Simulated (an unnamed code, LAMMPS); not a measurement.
# Liquid hydrogen fluoride at 293 K (184 atoms): cheaper and dearer calculations compared, part 2 of 3

One fixed geometry of liquid hydrogen fluoride at 293 K (184 atoms) is solved on a ladder of settings. A setting counts as converged where the r.m.s. difference of forces stays under 1 % of the r.m.s. force.

unnamed code; Kohn-Sham DFT, PBE, PAW (set soft_2), plane waves.

The cell: 92 F and 92 H. The starting topology of bonds comes from the classical model. Only the Γ point is sampled in the main run, in a cell whose shortest periodic width is 14 Å.

So far. Step 4 (Cutoff 350 eV): Forces differ from the reference by 9.9 meV/Å r.m.s., 1.2 % of their size, over a tolerance of 1 %; the energy by +60 meV/atom and the pressure by -0.061 GPa.

## Step 5: Own harder PAW set (1050 eV)

The potentials are swapped, which tests an error that a higher cutoff doesn't remove. Both sets freeze the same number of core electrons. Besides, the cutoff goes from 420 to 1050 eV.

This step: Kohn-Sham DFT, PBE, PAW (dft set), plane waves (unnamed code).

Input file input.yaml:

```yaml
crystal:
  lattice:
    - [14.46135, 0.0, 0.0]
    - [0.0, 14.46135, 0.0]
    - [0.0, 0.0, 14.46135]
  atoms:
    [... the 184 atom lines of step 3 ...]
kpoints:
  mp_grid: { grid: [1, 1, 1] }
hamiltonian:
  xc: pbe
  pseudopotentials: { kind: paw, source: dft }
scf:
  occupations: { method: gaussian, width: 0.05 }
output:
  forces: true
  stress: true
  populations: intrinsic
  dos:
    method: { smearing: { sigma: 0.15 } }
    de: 0.1
    projected: { site_lists: { F: [F], H: [H] } }
  eigenvalues: true
```

Launch:

```sh
> dft run input.yaml --threads 16 --pin off --max-ram 31232MiB --backend cpu --events-out ev --progress --plain --runs-dir out
```

Output:

```text
[...]
Crystal: 184 atoms, lattice volume = 3024.311 Å³
Basis set: ecut = 1050 eV, 233577 PW (Γ), exchange–correlation on 320×320×320 points (8 copies of the dense FFT grid, shifted against one another)
Bands: 552, of which v1, the nominal top of the filled ones, is band 368 counted from 1 (367 counted from 0)
Symmetry: 1 space group operations
[...]
k-points: 1
[...]
SCF iter   1: F=—  HF=-75882.352444 eV  |F-HF|=—  |Δ(HF+E_count)|=         —  Δρ=8.11e-2  dr2=1.16e2  ethr=3.10e-3  ⟨swp⟩=5.0  Hψ=2544  notcnv=0  defer=102
[...]
SCF iter   9: F=—  HF=-75849.251646 eV  |F-HF|=—  |Δ(HF+E_count)|=   6.16e-7  Δρ=5.42e-6  dr2=4.31e-7  ethr=5.43e-10  ⟨swp⟩=3.0  Hψ=818  notcnv=0  defer=177
SCF iter  10: F=-75849.251646 eV  HF=-75849.251646 eV  |F-HF|=1.85e-8  |Δ(HF+E_count)|=   1.01e-7  Δρ=1.56e-6  dr2=3.14e-8  ethr=1.36e-11  ⟨swp⟩=18.0  Hψ=4227  notcnv=0
SCF 1 converged in 10 iterations: F = -75849.251646 eV  dr2 = 3.14e-8
[...]
SCF converged after 10 iterations
Free energy (F): -75849.251646 eV
[...]
Internal energy: -75849.251646 eV  (E = F + TS)
E sigma→0 (E₀):  -75849.251646 eV
Fermi energy:    -2.369988 eV
[...]
Σ components = -75849.251646   (vs F -75849.251646, Δ=0.00e0)
--- Forces (eV/Å), atoms counted from 1 ---
  atom   1  F      0.10054213     0.17020606     0.32544917
  atom   2  H     -0.44659512    -0.16692614     0.05191936
  atom   3  F      0.38238873    -0.62657401    -0.63079716
  atom   4  H      0.50559164     0.24771259    -0.41573415
[...]
atom 184  H     -0.23086410     0.63025001    -0.22651196
  max |Σ_I F_I| component: 8.28e-5 eV/Å
--- Stress (GPa, compression-positive) ---
        3.091908       0.248579      -0.595554
        0.248579       3.090450       0.088432
       -0.595554       0.088432       4.291761
  P = ⅓ Tr σ = 3.4914 GPa (34.914 kbar)
--- Band table (eV) ---
[...]
--- intrinsic populations: 184 sites ---
  site symbol       q [e]
     0      F      7.4834
     1      H      0.5220
     2      F      7.4952
[...]
183      H      0.5231
  spilling = 0.000000 (of n_electrons = 736.000000)
```

The job ended after 78 s (16 threads of Arm Neoverse V2, shared host; peak memory 15 GiB; 20 min of CPU time).

Keys that differ from the reference: hamiltonian.pseudopotentials.kind = "paw" and hamiltonian.pseudopotentials.source = "dft".

Forces differ from the reference by 34 meV/Å r.m.s., 4.0 % of their size; the pressure by -0.080 GPa. It took 78 s and 10 cycles; the reference's time can't be set against it, since the two runs asked for unlike analyses.

## Step 6: Support functions high

With localised support functions most steps grow linearly with size, though the diagonalisation grows faster unless the density matrix is cut; this run measures error and cost at this size. Besides, the program derives a nominal cutoff of 795 eV for this run, against the reference's 420.

This step: Kohn-Sham DFT, PBE, PAW (set soft_2), localised support functions (high) (unnamed code).

input.yaml, the sections that differ from step 5:

```yaml
hamiltonian:
  xc: pbe
scf:
  occupations: { method: gaussian, width: 0.05 }
  eigensolver: { kind: { support_functions: { accuracy: high } } }
  mixing: { beta: 0.4 }
  max_iter: 150
output:
  forces: true
  stress: true
  populations: true
  dos:
    method: { smearing: { sigma: 0.1 } }
    de: 0.1
    projected: { site_lists: { F: [F], H: [H] } }
  eigenvalues: true
# crystal, kpoints: as in step 5
```

Output:

```text
Warning: scf.eigensolver.kind.support_functions: disabling space-group detection — the functions' gradient is summed over unrotated k-points, so no spatial operation reduces the k-mesh or symmetrises the density; time reversal is kept, so that k and −k are solved as one point where they differ and the mesh holds both, and exact exchange and, on two spinor components, a DFT+U term hold to it where the run has them: [...]
Warning: basis.ecutwfc = 795 eV, auto-derived: no grid that the accuracy of the support functions lays serves the files at the lower one that their records recommend; a deck with other species or settings can derive another value
settings of this run that can trade accuracy for cost: scf.eigensolver.kind.support_functions [...]
[...]
Crystal: 184 atoms, lattice volume = 3024.311 Å³
Basis set: ecut = 795 eV, 153699 PW (Γ), exchange–correlation on 360×360×360 points (8 copies of the dense FFT grid, shifted against one another)
Bands: 442, of which v1, the nominal top of the filled ones, is band 368 counted from 1 (367 counted from 0)
Symmetry: 1 space group operations
k-points: 1
[...]
SCF iter   1: F=—  HF=-75820.349100 eV  |F-HF|=—  |Δ(HF+E_count)|=         —  Δρ=7.29e-2  dr2=8.39e1  ethr=1.00e-1
[...]
SCF iter  20: F=—  HF=-75849.119122 eV  |F-HF|=—  |Δ(HF+E_count)|=   4.79e-4  Δρ=1.29e-6  dr2=2.81e-8  ethr=1.10e-11  κ⁻¹=5.8e-4(r=3)
SCF iter  21: F=-75849.119243 eV  HF=-75849.119243 eV  |F-HF|=7.55e-9  |Δ(HF+E_count)|=   1.22e-4  Δρ=8.03e-7  dr2=1.42e-8  ethr=3.82e-12
SCF 1 converged in 21 iterations: F = -75849.122449 eV  dr2 = 1.42e-8
[...]
output.dos: on the support functions the solved levels are converged up to 7.345 eV from the Fermi level, so that the curves end at 6.736 eV, below the run's highest bands: a larger scf.n_extra_bands or scf.max_iter (beside forces or a stress its default or more) can extend them
SCF converged after 21 iterations
Stability not checked: this state was not tested for a lower state beside it, because the mixer in use, unlike msr1, does not test its closes by its own steps (another_mixer; see scf.mixing.algorithm and scf.lower_state_search)
Free energy (F): -75849.122449 eV
[...]
Internal energy: -75849.122449 eV  (E = F + TS)
E sigma→0 (E₀):  -75849.122449 eV
Fermi energy:    -2.355586 eV
[...]
Σ components = -75849.122449   (vs F -75849.122449, Δ=0.00e0)
--- Forces (eV/Å), atoms counted from 1 ---
  atom   1  F      0.11514640     0.16009839     0.31452206
  atom   2  H     -0.45979770    -0.15682647     0.06184254
  atom   3  F      0.39232463    -0.62749160    -0.63826605
  atom   4  H      0.49355116     0.24792169    -0.40484924
[...]
atom 184  H     -0.20645824     0.60961311    -0.22567138
  max |Σ_I F_I| component: 1.61e-3 eV/Å
--- Stress (GPa, compression-positive) ---
        3.118254       0.247515      -0.599404
        0.247514       3.113796       0.091644
       -0.599404       0.091644       4.323007
  P = ⅓ Tr σ = 3.5184 GPa (35.184 kbar)
--- Band table (eV) ---
[...]
--- Löwdin populations: 184 sites ---
  site symbol       q [e]
     0      F      7.4426
     1      H      0.5096
     2      F      7.4542
[...]
183      H      0.5113
  spilling = 0.006856 (of n_electrons = 736.000000)
[...]
```

It took 9.2 min on 16 threads; peak memory 29 GiB; 2.4 h of CPU time.

The program notes that the band table was not solved further than the SCF left it, no search for missed states was made and it switched symmetry off.

Keys that differ from the reference: support_functions.accuracy = "high", scf.max_iter = 150 and scf.mixing.beta = 0.4.

Forces differ from the reference by 18 meV/Å r.m.s., 2.1 % of their size, over a tolerance of 1 %; the energy by -7.8 meV/atom and the pressure by -0.053 GPa. It took 9.2 min and 21 cycles; the reference's time can't be set against it, since the two runs asked for unlike analyses. The two runs also began from different starting densities, which bears on cycles and time.

## Step 7: K-mesh 2×2×2

Large cells are often run on few k-points; this run checks whether the reference had enough.

This step: Kohn-Sham DFT, PBE, PAW (set soft_2), plane waves (unnamed code).

input.yaml, the sections that differ from step 6:

```yaml
kpoints:
  mp_grid: { grid: [2, 2, 2] }
scf:
  occupations: { method: gaussian, width: 0.05 }
output:
  forces: true
  stress: true
  populations: intrinsic
  dos:
    method: { smearing: { sigma: 0.08 } }
    de: 0.1
    projected: { site_lists: { F: [F], H: [H] } }
  eigenvalues: true
# crystal, hamiltonian: as in step 6
```

Output:

```text
[...]
Crystal: 184 atoms, lattice volume = 3024.311 Å³
Basis set: ecut = 420 eV, 58893 PW (Γ), exchange–correlation on 200×200×200 points (8 copies of the dense FFT grid, shifted against one another)
Bands: 552, of which v1, the nominal top of the filled ones, is band 368 counted from 1 (367 counted from 0)
Symmetry: 1 space group operations
[...]
k-points: 8
[...]
SCF iter   1: F=—  HF=-75847.907426 eV  |F-HF|=—  |Δ(HF+E_count)|=         —  Δρ=3.99e-3  dr2=4.23e-1  ethr=1.77e-3  ⟨swp⟩=6.0  Hψ=18545  notcnv=0  defer=818
[...]
SCF iter   8: F=—  HF=-75847.728442 eV  |F-HF|=—  |Δ(HF+E_count)|=   1.33e-5  Δρ=5.06e-6  dr2=5.78e-7  ethr=4.54e-10  ⟨swp⟩=3.0  Hψ=6306  notcnv=0  defer=1426
SCF iter   9: F=-75847.728446 eV  HF=-75847.728445 eV  |F-HF|=1.04e-6  |Δ(HF+E_count)|=   3.04e-6  Δρ=1.73e-6  dr2=8.48e-8  ethr=1.36e-11  ⟨swp⟩=16.1  Hψ=34105  notcnv=0
SCF 1 converged in 9 iterations: F = -75847.728446 eV  dr2 = 8.48e-8
[...]
SCF converged after 9 iterations
Free energy (F): -75847.728446 eV
[...]
Internal energy: -75847.728446 eV  (E = F + TS)
E sigma→0 (E₀):  -75847.728446 eV
Fermi energy:    -2.355137 eV
[...]
Σ components = -75847.728446   (vs F -75847.728446, Δ=0.00e0)
--- Forces (eV/Å), atoms counted from 1 ---
  atom   1  F      0.13105697     0.14976391     0.30429045
  atom   2  H     -0.47516117    -0.14533998     0.07364811
  atom   3  F      0.40849928    -0.63459166    -0.65043517
  atom   4  H      0.47995638     0.25009679    -0.39610443
[...]
atom 184  H     -0.18766680     0.59337998    -0.22614126
  max |Σ_I F_I| component: 6.97e-5 eV/Å
--- Stress (GPa, compression-positive) ---
        3.170384       0.248164      -0.613122
        0.248164       3.159372       0.095259
       -0.613122       0.095259       4.389556
  P = ⅓ Tr σ = 3.5731 GPa (35.731 kbar)
--- Band table (eV; the first three rows and the last of 8) ---
[...]
--- intrinsic populations: 184 sites ---
  site symbol       q [e]
     0      F      7.4882
     1      H      0.5173
     2      F      7.5000
[...]
183      H      0.5189
  spilling = -0.000000 (of n_electrons = 736.000000)
```

It took 3.6 min on 16 threads; peak memory 23 GiB; 55 min of CPU time.

The program notes that it cut back its work space to fit the memory limit.

Forces differ from the reference by 0.11 meV/Å r.m.s., 0.013 % of their size, well within a tolerance of 1 %; the energy by -0.18 meV/atom. It took 3.6 min and 9 cycles; the reference's time can't be set against it, since the two runs asked for unlike analyses.

## Step 8: Dispersion D3(BJ)+ATM

Semilocal functionals miss long-range dispersion, so a term for it is added. Such a term doesn't depend on the density, so the levels stay.

This step: Kohn-Sham DFT, PBE+D3(BJ) with three-body term, PAW (set soft_2), plane waves (unnamed code).

input.yaml: that of step 7 with these lines changed.

```diff
@@ -8,5 +8,6 @@
 kpoints:
-  mp_grid: { grid: [2, 2, 2] }
+  mp_grid: { grid: [1, 1, 1] }
 hamiltonian:
   xc: pbe
+  dispersion: d3bjatm
 scf:
```

Output:

```text
[...]
Crystal: 184 atoms, lattice volume = 3024.311 Å³
Basis set: ecut = 420 eV, 58893 PW (Γ), exchange–correlation on 200×200×200 points (8 copies of the dense FFT grid, shifted against one another)
Bands: 552, of which v1, the nominal top of the filled ones, is band 368 counted from 1 (367 counted from 0)
Symmetry: 1 space group operations
[...]
k-points: 1
[...]
SCF iter   1: F=—  HF=-75851.469752 eV  |F-HF|=—  |Δ(HF+E_count)|=         —  Δρ=3.99e-3  dr2=4.23e-1  ethr=1.77e-3  ⟨swp⟩=6.0  Hψ=2298  notcnv=0  defer=102
[...]
SCF iter   8: F=—  HF=-75851.291886 eV  |F-HF|=—  |Δ(HF+E_count)|=   1.33e-5  Δρ=5.11e-6  dr2=5.98e-7  ethr=4.80e-10  ⟨swp⟩=3.0  Hψ=791  notcnv=0  defer=177
SCF iter   9: F=-75851.291890 eV  HF=-75851.291889 eV  |F-HF|=1.07e-6  |Δ(HF+E_count)|=   3.15e-6  Δρ=1.68e-6  dr2=8.41e-8  ethr=1.36e-11  ⟨swp⟩=16.0  Hψ=4315  notcnv=0
SCF 1 converged in 9 iterations: F = -75851.291890 eV  dr2 = 8.41e-8
[...]
SCF converged after 9 iterations
Free energy (F): -75851.291890 eV
[...]
Internal energy: -75851.291890 eV  (E = F + TS)
E sigma→0 (E₀):  -75851.291890 eV
Fermi energy:    -2.355524 eV
[...]
Σ components = -75851.291890   (vs F -75851.291890, Δ=0.00e0)
--- Forces (eV/Å), atoms counted from 1 ---
  atom   1  F      0.13009948     0.14841894     0.30637825
  atom   2  H     -0.47410255    -0.14740073     0.07701575
  atom   3  F      0.40970884    -0.64069368    -0.64324921
  atom   4  H      0.48100379     0.24528006    -0.39167538
[...]
atom 184  H     -0.18844341     0.59621767    -0.22856056
  max |Σ_I F_I| component: 7.17e-5 eV/Å
--- Stress (GPa, compression-positive) ---
        2.976444       0.242923      -0.616241
        0.242923       2.964731       0.096373
       -0.616241       0.096373       4.199196
  P = ⅓ Tr σ = 3.3801 GPa (33.801 kbar)
--- Band table (eV) ---
[...]
--- intrinsic populations: 184 sites ---
  site symbol       q [e]
     0      F      7.4882
     1      H      0.5172
     2      F      7.5000
[...]
183      H      0.5189
  spilling = 0.000000 (of n_electrons = 736.000000)
```

Run time: 22 s. Hardware: 16 threads; peak memory 4.3 GiB.

Forces differ from the reference by 3.1 meV/Å r.m.s., 0.37 % of their size; the pressure by -0.19 GPa.

## Step 9: Cutoff 500 eV

The basis is enlarged, to see how much basis error the reference still holds. It goes from 420 to 500 eV.

This step: Kohn-Sham DFT, PBE, PAW (set soft_2), plane waves (unnamed code).

input.yaml, the sections that differ from step 8:

```yaml
hamiltonian:
  xc: pbe
output:
  forces: true
  stress: true
  populations: true
  dos:
    method: { smearing: { sigma: 0.1 } }
    de: 0.1
    projected: { site_lists: { F: [F], H: [H] } }
  eigenvalues: true
basis:
  ecutwfc: "500 eV"
# crystal, kpoints, scf: as in step 8
```

Output:

```text
[...]
Crystal: 184 atoms, lattice volume = 3024.311 Å³
Basis set: ecut = 500 eV, 76813 PW (Γ), exchange–correlation on 216×216×216 points (8 copies of the dense FFT grid, shifted against one another)
Bands: 552, of which v1, the nominal top of the filled ones, is band 368 counted from 1 (367 counted from 0)
Symmetry: 1 space group operations
[...]
k-points: 1
[...]
SCF iter   1: F=—  HF=-75848.627599 eV  |F-HF|=—  |Δ(HF+E_count)|=         —  Δρ=4.20e-3  dr2=4.34e-1  ethr=1.77e-3  ⟨swp⟩=6.0  Hψ=2342  notcnv=0  defer=81
[...]
SCF iter   8: F=—  HF=-75848.473380 eV  |F-HF|=—  |Δ(HF+E_count)|=   1.21e-5  Δρ=5.26e-6  dr2=6.12e-7  ethr=4.85e-10  ⟨swp⟩=3.0  Hψ=788  notcnv=0  defer=177
SCF iter   9: F=-75848.473384 eV  HF=-75848.473383 eV  |F-HF|=1.07e-6  |Δ(HF+E_count)|=   2.92e-6  Δρ=1.60e-6  dr2=7.72e-8  ethr=1.36e-11  ⟨swp⟩=16.0  Hψ=4332  notcnv=0
SCF 1 converged in 9 iterations: F = -75848.473384 eV  dr2 = 7.72e-8
[...]
SCF converged after 9 iterations
Free energy (F): -75848.473384 eV
[...]
Internal energy: -75848.473384 eV  (E = F + TS)
E sigma→0 (E₀):  -75848.473384 eV
Fermi energy:    -2.354928 eV
[...]
Σ components = -75848.473384   (vs F -75848.473384, Δ=0.00e0)
--- Forces (eV/Å), atoms counted from 1 ---
  atom   1  F      0.12448054     0.15416421     0.30864536
  atom   2  H     -0.46849515    -0.14993625     0.06878903
  atom   3  F      0.40120784    -0.63177592    -0.64517432
  atom   4  H      0.48569354     0.24876668    -0.39969810
[...]
atom 184  H     -0.19681310     0.60117043    -0.22581839
  max |Σ_I F_I| component: 7.46e-5 eV/Å
--- Stress (GPa, compression-positive) ---
        3.156607       0.248267      -0.608927
        0.248267       3.147314       0.093975
       -0.608927       0.093975       4.371790
  P = ⅓ Tr σ = 3.5586 GPa (35.586 kbar)
--- Band table (eV) ---
[...]
--- Löwdin populations: 184 sites ---
  site symbol       q [e]
     0      F      7.4422
     1      H      0.5097
     2      F      7.4538
[...]
183      H      0.5114
  spilling = 0.006881 (of n_electrons = 736.000000)
```

Elapsed: 26 s, on 16 threads; peak memory 5.3 GiB; 6.6 min of CPU time.

Forces differ from the reference by 7.2 meV/Å r.m.s., 0.86 % of their size, within a tolerance of 1 %; the energy by -4.2 meV/atom.

## Step 10: Functional r2SCAN (500 eV)

The meta-GGA r2SCAN uses the kinetic energy density as well as the density and its gradient. Besides, the cutoff goes from 420 to 500 eV.

This step: Kohn-Sham DFT, r2SCAN, PAW (set soft_2), plane waves (unnamed code).

input.yaml: that of step 9 with these lines changed.

```diff
@@ -10,3 +10,3 @@
 hamiltonian:
-  xc: pbe
+  xc: r2scan
 scf:
@@ -16,3 +16,3 @@
   stress: true
-  populations: true
+  populations: intrinsic
   dos:
@@ -22,3 +22 @@
   eigenvalues: true
-basis:
-  ecutwfc: "500 eV"
```

Output:

```text
[...]
Crystal: 184 atoms, lattice volume = 3024.311 Å³
Basis set: ecut = 500 eV, 76813 PW (Γ), exchange–correlation on 432×432×432 points (64 copies of the dense FFT grid, shifted against one another)
Bands: 552, of which v1, the nominal top of the filled ones, is band 368 counted from 1 (367 counted from 0)
Symmetry: 1 space group operations
[...]
k-points: 1
[...]
SCF iter   1: F=—  HF=-75981.300357 eV  |F-HF|=—  |Δ(HF+E_count)|=         —  Δρ=8.34e-3  dr2=1.96e0  dr2_τ=6.59e0  ethr=1.77e-3  ⟨swp⟩=6.0  Hψ=2353  notcnv=0  defer=69
[...]
SCF iter   9: F=—  HF=-75981.012090 eV  |F-HF|=—  |Δ(HF+E_count)|=   7.67e-6  Δρ=2.67e-6  dr2=1.37e-7  dr2_τ=1.19e-8  ethr=1.36e-11  ⟨swp⟩=18.0  Hψ=4404  notcnv=0
SCF iter  10: F=-75981.012092 eV  HF=-75981.012092 eV  |F-HF|=2.32e-7  |Δ(HF+E_count)|=   1.61e-6  Δρ=4.67e-7  dr2=5.80e-9  dr2_τ=4.13e-10  ethr=1.36e-11  ⟨swp⟩=9.0  Hψ=2396  notcnv=0
SCF 1 converged in 10 iterations: F = -75981.012092 eV  dr2 = 5.80e-9
[...]
SCF converged after 10 iterations
Free energy (F): -75981.012092 eV
[...]
Internal energy: -75981.012092 eV  (E = F + TS)
E sigma→0 (E₀):  -75981.012092 eV
Fermi energy:    -2.419537 eV
[...]
Σ components = -75981.012092   (vs F -75981.012092, Δ=0.00e0)
--- Forces (eV/Å), atoms counted from 1 ---
  atom   1  F     -0.19303449     0.34939549     0.51441480
  atom   2  H     -0.17418743    -0.36151705    -0.14066481
  atom   3  F      0.11224008    -0.52821854    -0.39894076
  atom   4  H      0.76611169     0.14840660    -0.55915570
[...]
atom 184  H     -0.56319214     0.90339558    -0.21939706
  max |Σ_I F_I| component: 1.51e-4 eV/Å
--- Stress (GPa, compression-positive) ---
        1.876119       0.226561      -0.400768
        0.226562       1.968314       0.026020
       -0.400768       0.026020       2.904753
  P = ⅓ Tr σ = 2.2497 GPa (22.497 kbar)
--- Band table (eV) ---
[...]
--- intrinsic populations: 184 sites ---
  site symbol       q [e]
     0      F      7.4994
     1      H      0.5058
     2      F      7.5116
[...]
183      H      0.5073
  spilling = 0.000000 (of n_electrons = 736.000000)
```

Elapsed: 47 s, on 16 threads; peak memory 8.7 GiB.

Forces differ from the reference by 281 meV/Å r.m.s., 34 % of their size; the pressure by -1.3 GPa and the gap by +1.0 eV. It took 47 s and 10 cycles; the reference's time can't be set against it, since the two runs asked for unlike analyses.

[end of part 2 of 3]

[Logs are printed without paths, hosts, clocks, repeated set-up lines and the standing remarks that a program may print on its own settings, such as how far it seeks lower states.]

[Hosts, paths, dates, database ids (printed as entryN), source tags and the programs' standing remarks are cut or masked in the printed files.]
